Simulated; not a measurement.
# AlAs monolayer under uniaxial strain along a, the zigzag direction, with the width clamped, part 2 of 3

Wanted: the shifts of the zone-centre modes of AlAs monolayer with strain.

DFT PBEsol, scalar-relativistic, plane waves, PAW; PAW set soft_1.

So far: Set-up; Relaxation.

## 3. Tight relaxation

Phonons need small forces and stress, so the relaxation is finished with tight tolerances on 9×9×1 k points.

input.yaml reads:

```yaml
crystal:
  lattice:
    - [4.0264185226, 0.0, 0.0]
    - [-2.0132092613, 3.4869807268, 0.0]
    - [0.0, 0.0, 24.7]
  atoms:
    - { symbol: Al, position: [0.3333333333, 0.6666666667, 0.4135523878] }
    - { symbol: As, position: [0.6666666667, 0.3333333333, 0.3961642114] }
  periodic: [true, true, false]
kpoints:
  mp_grid: { grid: [9, 9, 1] }
hamiltonian:
  xc: pbesol
  pseudopotentials: { kind: paw, paw: { folder: soft_1 }, xc_functional: pbe }
scf:
  occupations: { method: fixed }
output:
  forces: true
  stress: true
  eigenvalues: true
  write_density: true
  write_potential: true
  elf: true
  volumetric_format: npy
relax:
  adjacent_minimum: "off"
  f_tol: 0.001
  max_steps: 60
  cell: { stress_2d_tol: 0.002 }
```

Run with:

```
$ dft run input.yaml --threads 4 --pin off --max-ram 16384MiB --backend cpu --events-out ev --progress --plain --runs-dir out
```

Numbers of over 12 decimals in the logs are rounded to 6 here.

The program printed:

```text
[...]
Crystal: 2 atoms, lattice volume = 346.789 Å³
Basis set: ecut = 420 eV, 6827 PW (Γ), exchange–correlation on 54×54×360 points (8 copies of the dense FFT grid, shifted against one another)
Bands: 13, of which v1, the nominal top of the filled ones, is band 9 counted from 1 (8 counted from 0)
Symmetry: 6 space group operations
[...]
k-points: 12 of 81 (time reversal used)
[...]
° read free of the cell's end (the report's vacuum.weakly_bound_levels)
--- Relaxed structure (1 steps of the walk, 1 accepted, 1 SCFs on fresh bases) ---
[...]
cell:  # Å, volume = 346.7891 Å³
    - [4.026419, 0.0, 0.0]
    - [-2.013209, 3.486981, 0.0]
    - [0.0, 0.0, 24.7]
  atoms:
    - { symbol: Al, position: [0.333333, 0.666667, 0.4135523878] }
    - { symbol: As, position: [0.666667, 0.333333, 0.3961642114] }
[key lines of the parts left out:]
SCF converged after 7 iterations
Free energy (F): -5337.295107 eV
Fermi energy:    -5.261224 eV
P = ½ c Tr σ = 0.0002 N/m
```

Wall time 5.5 s (4 threads of Arm Neoverse V1, shared host); peak memory 0.55 GiB; 20 s of CPU time.

Little changed from the start: no atom moved by 0.005 Å and no cell edge by 0.1 %.

Valence density in the ac plane at fractional y = 0.333, with atoms of As within 0.2 Å of it. It is the smooth field of the valence electrons, not physical close to the nuclei.

Values in e/Å³, 24 rows by 14 columns, each cell a mean:
```
 0  0  0  0  0  0  0  0  0  0  0  0  0  0
 0  0  0  0  0  0  0  0  0  0  0  0  0  0
 0  0  0  0  0  0  0  0  0  0  0  0  0  0
 0  0  0  0  0  0  0  0  0  0  0  0  0  0
 0  0  0  0  0  0  0  0  0  0  0  0  0  0
 0  0  0  0  0  0  0  0  0  0  0  0  0  0
 0  0  0  0  0  0  0  0  0  0  0  0  0  0
 0  0  0  0  0  0  0  0  0  0  0  0  0  0
 0  0  0  0  0  0  0  0  0  0  0  0  0  0
 0  0  0  0  0  0  0  0  0  0  0  0  0  0
 0  0  0  0  0  0  0  0  0  0  0  0  0  0
 0  0  0  0  0  0  0  0  0  0  0  0  0  0
 0  0  0  0  0  0  0  0  0  0  0  0  0  0
 0  0  0  0  0  0  0  0  1  2  1  1  0  0
 0  0  0  0  0  0  1  2 11 23 15  4  1  0
 0  0  0  0  0  0  0  0  0  0  0  0  0  0
 0  0  0  0  0  0  0  0  0  0  0  0  0  0
 0  0  0  0  0  0  0  0  0  0  0  0  0  0
 0  0  0  0  0  0  0  0  0  0  0  0  0  0
 0  0  0  0  0  0  0  0  0  0  0  0  0  0
 0  0  0  0  0  0  0  0  0  0  0  0  0  0
 0  0  0  0  0  0  0  0  0  0  0  0  0  0
 0  0  0  0  0  0  0  0  0  0  0  0  0  0
 0  0  0  0  0  0  0  0  0  0  0  0  0  0
```
Columns run along a (4.0 Å), rows up along c (24.7 Å). Atoms in or near the plane, at fractional coordinates: As at (0.67, 0.40).

ELF in the ac plane at fractional y = 0.333, with atoms of As within 0.2 Å of it. It is the smooth field of the valence electrons, not physical close to the nuclei.

Ten even steps from '_' (0.00) to '@' (0.76), each cell a mean:
```
____________________________
____________________________
____________________________
____________________________
____________________________
____________________________
____________________________
____________________________
____________________________
____________________________
____________________________
____________..............__
--::::::--==++**********++==
%%**==++%%@@@@%%######%%@@@@
%%**--==%%@@@@##--::::++%%@@
++::....==##@@@@@@@@@@@@@@%%
__________..--++******++==::
____________________________
____________________________
____________________________
____________________________
____________________________
____________________________
____________________________
```
Columns run along a (4.0 Å), rows up along c (24.7 Å). Atoms in or near the plane, at fractional coordinates: As at (0.67, 0.40).

Electrostatic potential energy in the ac plane at fractional y = 0.333, with atoms of As within 0.2 Å of it. With pseudopotentials it is smooth inside the atoms' cores, unlike the true potential.

Ten even steps from '_' (-8.7 eV) to '@' (0.4 eV), each cell a mean:
```
@@@@@@@@@@@@@@@@@@@@@@@@@@@@
@@@@@@@@@@@@@@@@@@@@@@@@@@@@
@@@@@@@@@@@@@@@@@@@@@@@@@@@@
@@@@@@@@@@@@@@@@@@@@@@@@@@@@
@@@@@@@@@@@@@@@@@@@@@@@@@@@@
@@@@@@@@@@@@@@@@@@@@@@@@@@@@
@@@@@@@@@@@@@@@@@@@@@@@@@@@@
@@@@@@@@@@@@@@@@@@@@@@@@@@@@
@@@@@@@@@@@@@@@@@@@@@@@@@@@@
@@@@@@@@@@@@@@@@@@@@@@@@@@@@
@@@@@@@@@@@@@@@@@@@@@@@@@@@@
@@%%%%%%@@@@@@@@@@@@@@@@@@@@
%%%%####%%%%@@@@@@@@@@@@@@%%
++==----==++--::::::::::--++
====----==::____**%%##..__..
%%%%%%%%%%%%**++------==**##
@@@@@@@@@@@@@@@@@@@@@@@@@@@@
@@@@@@@@@@@@@@@@@@@@@@@@@@@@
@@@@@@@@@@@@@@@@@@@@@@@@@@@@
@@@@@@@@@@@@@@@@@@@@@@@@@@@@
@@@@@@@@@@@@@@@@@@@@@@@@@@@@
@@@@@@@@@@@@@@@@@@@@@@@@@@@@
@@@@@@@@@@@@@@@@@@@@@@@@@@@@
@@@@@@@@@@@@@@@@@@@@@@@@@@@@
```
Columns run along a (4.0 Å; values clipped at the 3rd and 97th percentile), rows up along c (24.7 Å). Atoms in or near the plane, at fractional coordinates: As at (0.67, 0.40).

The largest force component left is 0.31 meV/Å, within the tolerances set.

## 4. Modes at rest

Phonons follow from the second derivative of the energy, found here by linear response.

The modes at rest are the reference of the series.

input.yaml, the sections that differ from step 3:

```yaml
output:
  eigenvalues: true
phonons:
  method: dfpt
# crystal, kpoints, hamiltonian, scf: as in step 3
# relax: removed
```

The program printed:

```text
[...]
Crystal: 2 atoms, lattice volume = 346.789 Å³
Basis set: ecut = 420 eV, 6827 PW (Γ), exchange–correlation on 54×54×360 points (8 copies of the dense FFT grid, shifted against one another)
Bands: 13, of which v1, the nominal top of the filled ones, is band 9 counted from 1 (8 counted from 0)
Symmetry: 6 space group operations
k-points: 25 of 81 (irreducible under 2 space group operations, time reversal used)
[...]
SCF iter   1: F=—  HF=-5337.824752 eV  |F-HF|=—  |Δ(HF+E_count)|=         —  Δρ=1.59e-2  dr2=1.78e0  ethr=3.10e-3  ⟨swp⟩=6.5  Hψ=1985  notcnv=0  defer=44
[...]
SCF iter  10: F=-5337.295107 eV  HF=-5337.295107 eV  |F-HF|=5.55e-11  |Δ(HF+E_count)|=  2.28e-10  Δρ=9.47e-8  dr2=4.91e-11  ethr=1.00e-12  ⟨swp⟩=19.1  Hψ=3399  notcnv=0
SCF 1 converged in 10 iterations: F = -5337.295107 eV  dr2 = 4.91e-11
[...]
DFPT response loops at Γ: preconditioner auto → none (the input reference at scf.mixing.eps_inf says where Resta's filter doesn't serve); β = 0.50; Broyden in place of MSR1
SCF converged after 10 iterations
Free energy (F): -5337.295107 eV
[...]
Internal energy: -5337.295107 eV  (E = F + TS)
E sigma→0 (E₀):  -5337.295107 eV
Fermi energy:    -5.261219 eV
[...]
--- Band table (eV; the first three rows and the last of 25) ---
  k-point 0: bands = [... 5 lower, -16.2088, -7.3348, -5.8214, -5.8214, -3.4582, -1.4277, -0.5077, -0.5077]
  k-point 1: bands = [... 5 lower, -16.1087, -7.3131, -6.6428, -5.9954, -2.7893, -1.2739 (-1.2741°), -0.5893, -0.0731]
  k-point 2: bands = [... 5 lower, -15.8278, -8.3148, -6.7420, -6.3660, -2.4651, -1.4475 (-1.4475°), 0.0560, 0.3072]
  k-point 24: bands = [... 5 lower, -15.2467, -9.7402, -7.7029, -5.9277, -2.4134, -0.3966 (-0.3966°), -0.1919, 0.7510]
  ° read free of the cell's end (the report's vacuum.weakly_bound_levels)
--- Phonons (Γ-DFPT): 4 representative perturbations + reference, on 25 of 81 k-points (Σ response iterations 12) ---
  k mesh reduced under 2 symmetry operations, with k and −k counted as one. Each operation leaves every solved perturbation unchanged. A smaller set is not used because it would not reduce the number of displacements times k-points to solve
  ASR residual: 1.091e-4 → 0.000e0 eV/Å²; symmetrization residual: 1.538e-5 eV/Å²
  ASR residual per site (eV/Å²): 5.11e-5 1.09e-4
  Γ frequencies (cm⁻¹): 0.00 0.00 0.00 129.89 412.34 412.34
  non-analytic LO–TO correction: not included (Born effective charges unavailable; polar crystals: no LO–TO splitting at Γ)
```

It took 16 s on 4 threads; peak memory 0.9 GiB.

This step gave:

```
sum-rule residual before enforcement                    : 1.09e-4 eV/Å²
point group                                             : 3m
highest optical mode at the zone centre (no LO-TO term) : 412.3 cm⁻¹
lowest optical zone-centre mode                         : 129.9 cm⁻¹
```

Without the LO-TO term. Patterns of degenerate modes are one choice out of their space. Modes at Γ, with each element's share of the kinetic energy:

```
mode  frequency (cm⁻¹)  symmetry  Al %  As %
   1               0.0  acoustic    26    74
   2               0.0  acoustic    26    74
   3               0.0  acoustic    26    74
   4             129.9        A1    74    26
   5             412.3         E    74    26
   6             412.3         E    74    26
```

Displacements in mode 4 (129.9 cm⁻¹), the largest set to 1:
```
Al1  0.00  0.00  1.00
As2  0.00  0.00 -0.36
```

Displacements in mode 6 (412.3 cm⁻¹), the largest set to 1:
```
Al1  0.00  1.00  0.00
As2  0.00 -0.36  0.00
```

Before it was imposed, the acoustic sum rule was missed by 1.1e-4 eV/Å². Small misses are needed for a sound result but don't prove that mesh and cutoff are converged. The lowest optical mode is real, 130 cm⁻¹.

## 5. A member of the series: uniaxial strain of +5 % along a, the zigzag direction, with the width clamped

The cell takes a uniaxial strain of +5 % along a, the zigzag direction, with the width clamped. The cell is held, and the atoms relax in it.

input.yaml, the sections that differ from step 4:

```yaml
crystal:
  lattice:
    - [4.2277394486, 0.0, 0.0]
    - [-2.1138697243, 3.4869807268, 0.0]
    - [0.0, 0.0, 24.7]
  atoms:
    - { symbol: Al, position: [0.3311476747, 0.6622953494, 0.4116616293] }
    - { symbol: As, position: [0.6688523253, 0.3377046506, 0.3980549699] }
  periodic: [true, true, false]
output:
  forces: true
  stress: true
  eigenvalues: true
relax:
  adjacent_minimum: "off"
  f_tol: 0.001
  max_steps: 60
# kpoints, hamiltonian, scf: as in step 4
# phonons: removed
```

The program printed:

```text
[...]
° read free of the cell's end (the report's vacuum.weakly_bound_levels)
--- Relaxed structure (4 steps of the walk, 4 accepted, 0 SCFs on fresh bases) ---
  F+E_penalty+E_count = -5337.23918788 eV   max|allowed force component| = 2.730e-4 eV/Å
  cell:  # Å, volume = 364.1285 Å³
    - [4.2277394486, 0.0, 0.0]
    - [-2.1138697243, 3.4869807268, 0.0]
    - [0.0, 0.0, 24.7]
  atoms:
    - { symbol: Al, position: [0.330662, 0.661324, 0.411260] }
    - { symbol: As, position: [0.669338, 0.338676, 0.398456] }
[key lines of the parts left out:]
SCF converged after 6 iterations
Free energy (F): -5337.239188 eV
Fermi energy:    -5.261184 eV
P = ½ c Tr σ = -1.7154 N/m
```

Run time: 16 s. Hardware: 4 threads; peak memory 0.66 GiB.

Step by step:

```
step  energy less that of the first step (eV)  largest force component (eV/Å)
   1                                   0.0000                          0.0727
   2                                  -0.0003                          0.0172
   3                                  -0.0004                          0.0042
   4                                  -0.0004                          0.0003
```

Forces are held to the 2 operations that the run works with; a distortion that breaks them can't arise in this run.

The atoms that moved most (Å):

```
atom     dx      dy      dz  length
 Al1  0.000  -0.003  -0.010   0.010
 As2  0.000   0.003   0.010   0.010
```

Final coordinates:

```xyz
2
Lattice="4.2277 0.0000 0.0000 -2.1139 3.4870 0.0000 0.0000 0.0000 24.7000" Properties=species:S:1:pos:R:3
Al    0.0000    2.3060   10.1581
As    2.1139    1.1810    9.8419
```

This step gave:

```yaml
gap_on_the_k_mesh: 1.166 eV
area_per_atom: 7.371 Å²
```

The largest force component left is 0.28 meV/Å.

## 6. Modes of this member: uniaxial strain of +5 % along a, the zigzag direction, with the width clamped

The zone-centre modes follow for uniaxial strain of +5 % along a, the zigzag direction, with the width clamped.

input.yaml, the sections that differ from step 5:

```yaml
crystal:
  lattice:
    - [4.2277394486, 0.0, 0.0]
    - [-2.1138697243, 3.4869807268, 0.0]
    - [0.0, 0.0, 24.7]
  atoms:
    - { symbol: Al, position: [0.3306620053, 0.6613240105, 0.4112601755] }
    - { symbol: As, position: [0.6693379947, 0.3386759895, 0.3984564237] }
  periodic: [true, true, false]
output:
  eigenvalues: true
phonons:
  method: dfpt
# kpoints, hamiltonian, scf: as in step 5
# relax: removed
```

The program printed:

```text
zone centre: on kpoints.mp_grid the ground state, and the responses unless they are solved on pairs of k-points, stand on 25 of the mesh's 81 k-points, reduced under 2 symmetry operations, with k and −k counted as one. Each operation leaves every solved displacement unchanged or reverses it
[...]
Crystal: 2 atoms, lattice volume = 364.129 Å³
Basis set: ecut = 420 eV, 7075 PW (Γ), exchange–correlation on 60×60×360 points (8 copies of the dense FFT grid, shifted against one another)
Bands: 13, of which v1, the nominal top of the filled ones, is band 9 counted from 1 (8 counted from 0)
Symmetry: 2 space group operations
k-points: 25 of 81 (time reversal used)
[...]
SCF iter   1: F=—  HF=-5337.727335 eV  |F-HF|=—  |Δ(HF+E_count)|=         —  Δρ=1.52e-2  dr2=1.66e0  ethr=3.10e-3  ⟨swp⟩=6.2  Hψ=1967  notcnv=0  defer=49
[...]
SCF iter  11: F=-5337.239188 eV  HF=-5337.239188 eV  |F-HF|=1.82e-12  |Δ(HF+E_count)|=  1.60e-10  Δρ=3.42e-8  dr2=5.57e-12  ethr=1.00e-12  ⟨swp⟩=18.7  Hψ=3201  notcnv=0
SCF 1 converged in 11 iterations: F = -5337.239188 eV  dr2 = 5.57e-12
[...]
SCF converged after 11 iterations
Free energy (F): -5337.239188 eV
[...]
Internal energy: -5337.239188 eV  (E = F + TS)
E sigma→0 (E₀):  -5337.239188 eV
Fermi energy:    -5.261176 eV
[...]
--- Band table (eV; the first three rows and the last of 25) ---
  k-point 0: bands = [... 5 lower, -16.1290, -7.1655, -6.2319, -5.9040, -4.0953, -1.3136 (-1.3138°), -0.9670, -0.6296]
  k-point 1: bands = [... 5 lower, -16.0322, -7.1807, -6.7134, -6.4100, -3.3740, -1.2697 (-1.2698°), -0.6853, -0.5222]
  k-point 2: bands = [... 5 lower, -15.7613, -8.3325, -6.7877, -6.6169, -3.0777, -1.3302 (-1.3302°), -0.1806, 0.2643]
  k-point 24: bands = [... 5 lower, -15.2988, -9.8359, -7.7382, -5.9173, -2.4168, -0.6436, -0.1882, 0.6793]
  ° read free of the cell's end (the report's vacuum.weakly_bound_levels)
[...]
ASR residual: 4.420e-5 → 0.000e0 eV/Å²; symmetrization residual: 1.684e-6 eV/Å²
  ASR residual per site (eV/Å²): 1.33e-5 4.42e-5
  Γ frequencies (cm⁻¹): 0.00 0.00 0.00 95.47 379.15 389.80
[...]
```

It took 22 s on 4 threads; peak memory 0.98 GiB; 82 s of CPU time.

This step gave:

* sum-rule residual before enforcement: 4.42e-5 eV/Å²
* point group: m
* highest optical mode at the zone centre (no LO-TO term): 389.8 cm⁻¹
* lowest optical zone-centre mode: 95.47 cm⁻¹

Without the LO-TO term. Patterns of degenerate modes are one choice out of their space. Modes at Γ, with each element's share of the kinetic energy:

```
mode  frequency (cm⁻¹)  symmetry  Al %  As %
   1               0.0  acoustic    26    74
   2               0.0  acoustic    26    74
   3               0.0  acoustic    26    74
   4              95.5        A'    74    26
   5             379.1       A''    74    26
   6             389.8        A'    74    26
```

Displacements in mode 4 (95.5 cm⁻¹), the largest set to 1:
```
Al1  0.00  0.01  1.00
As2  0.00  0.00 -0.36
```

Displacements in mode 6 (389.8 cm⁻¹), the largest set to 1:
```
Al1  0.00  1.00 -0.01
As2  0.00 -0.36  0.00
```

The lowest optical mode is real, 95.5 cm⁻¹, and the highest lies at 389.8 cm⁻¹.

For the highest optical mode at the zone centre (no LO-TO term), step 4 gave 412 cm⁻¹; this run, with strain 5 %, gives 390 cm⁻¹ (-5 %).

## 7. A member of the series: uniaxial strain of -3 % along a, the zigzag direction, with the width clamped

The cell takes a uniaxial strain of -3 % along a, the zigzag direction, with the width clamped. The cell is held, and the atoms relax in it.

input.yaml, the sections that differ from step 6:

```yaml
crystal:
  lattice:
    - [3.905625967, 0.0, 0.0]
    - [-1.9528129835, 3.4869807268, 0.0]
    - [0.0, 0.0, 24.7]
  atoms:
    - { symbol: Al, position: [0.3345390605, 0.6690781209, 0.414558549] }
    - { symbol: As, position: [0.6654609395, 0.3309218791, 0.3951580502] }
  periodic: [true, true, false]
output:
  forces: true
  stress: true
  eigenvalues: true
relax:
  adjacent_minimum: "off"
  f_tol: 0.001
  max_steps: 60
# kpoints, hamiltonian, scf: as in step 6
# phonons: removed
```

The program printed:

```text
[...]
Crystal: 2 atoms, lattice volume = 336.385 Å³
Basis set: ecut = 420 eV, 6655 PW (Γ), exchange–correlation on 54×54×360 points (8 copies of the dense FFT grid, shifted against one another)
Bands: 13, of which v1, the nominal top of the filled ones, is band 9 counted from 1 (8 counted from 0)
Symmetry: 2 space group operations
[...]
° read free of the cell's end (the report's vacuum.weakly_bound_levels)
--- Relaxed structure (4 steps of the walk, 4 accepted, 0 SCFs on fresh bases) ---
  F+E_penalty+E_count = -5337.27401851 eV   max|allowed force component| = 5.570e-5 eV/Å
  cell:  # Å, volume = 336.3854 Å³
    - [3.905625967, 0.0, 0.0]
    - [-1.9528129835, 3.4869807268, 0.0]
    - [0.0, 0.0, 24.7]
  atoms:
    - { symbol: Al, position: [0.335160, 0.670320, 0.415067] }
    - { symbol: As, position: [0.664840, 0.329680, 0.394649] }
[key lines of the parts left out:]
SCF converged after 6 iterations
Free energy (F): -5337.274019 eV
Fermi energy:    -5.250662 eV
P = ½ c Tr σ = 1.0974 N/m
```

It took 14 s on 4 threads; peak memory 0.6 GiB.

Step by step:

```
step  energy less that of the first step (eV)  largest force component (eV/Å)
   1                                   0.0000                          0.1184
   2                                  -0.0008                          0.0324
   3                                  -0.0011                          0.0046
   4                                  -0.0011                          0.0001
```

The run keeps the 2 symmetry operations that it works with, so distortions that break them were not tested.

The atoms that moved most (Å):

```
atom     dx      dy      dz  length
 Al1  0.000   0.004   0.013   0.013
 As2  0.000  -0.004  -0.013   0.013
```

The relaxed structure:

```cif
data_structure
_symmetry_space_group_name_H-M 'P 1'
_symmetry_Int_Tables_number 1
_cell_length_a 3.9056
_cell_length_b 3.9966
_cell_length_c 24.7000
_cell_angle_alpha 90.000
_cell_angle_beta 90.000
_cell_angle_gamma 119.250
_cell_volume 336.39
loop_
_atom_site_label
_atom_site_type_symbol
_atom_site_fract_x
_atom_site_fract_y
_atom_site_fract_z
_atom_site_occupancy
Al1 Al 0.33516 0.67032 0.41507 1
As2 As 0.66484 0.32968 0.39465 1
```

Numbers from this step:

```yaml
gap_on_the_k_mesh: 2.101 eV
area_per_atom: 6.809 Å²
```

The largest force component left is 0.057 meV/Å.

(Part 2 of 3 ends here.)

[Logs are printed without paths, hosts, clocks, repeated set-up lines and the standing remarks that a program may print on its own settings, such as how far it seeks lower states.]

[Hosts, paths, dates, database ids (printed as entryN), source tags and the programs' standing remarks are cut or masked in the printed files.]
